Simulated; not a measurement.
# Calculated records

```
! title: 5-layer honeycomb BAs (AA') in a perpendicular field
! method: plane-wave DFT, PBE-D3(BJ), built-in PAW (and 1 further level or step)
! program: unnamed code
! settings of one run: cutoff 420 eV, 18×18×1 k-mesh, smearing width 0.02585 eV, 5 layers, stack 5-layer honeycomb BAs (AA'), PAW set soft 2
! cost: 6 runs, 8.2 min in all on 4 threads of Arm Neoverse V2, shared host (the runs of this entry)
! notes: The program’s warnings: xc potential rough in thin density. Semilocal functionals give gaps that are too small, and excitons are not included. Spin-orbit coupling is left out.
! gap without field: 0.618 eV
! ionisation energy, upper face: 4.87 eV
! electron affinity, upper face: 4.25 eV
! equivalent conductor thickness, atoms held: 16.4 Å
CELL_PARAMETERS angstrom
3.36957 0.00000 0.00000
-1.68479 2.91814 0.00000
0.00000 0.00000 33.82739
ATOMIC_POSITIONS crystal
As 0.66667 0.33333 0.26627
B 0.33333 0.66667 0.26606
As 0.33333 0.66667 0.38382
B 0.66667 0.33333 0.38379
As 0.66667 0.33333 0.50000
B 0.33333 0.66667 0.50000
As 0.33333 0.66667 0.61618
B 0.66667 0.33333 0.61621
As 0.66667 0.33333 0.73373
B 0.33333 0.66667 0.73394
```

[Logs are printed without paths, hosts, clocks, repeated set-up lines and the standing remarks that a program may print on its own settings, such as how far it seeks lower states.]

[Hosts, paths, dates, database ids (printed as entryN), source tags and the programs' standing remarks are cut or masked in the printed files.]

[Maps of the electrostatic potential energy from the program leave out the sawtooth potential of an applied field or a dipole correction, so their vacuum need not be flat; planar profiles and work functions include it.]
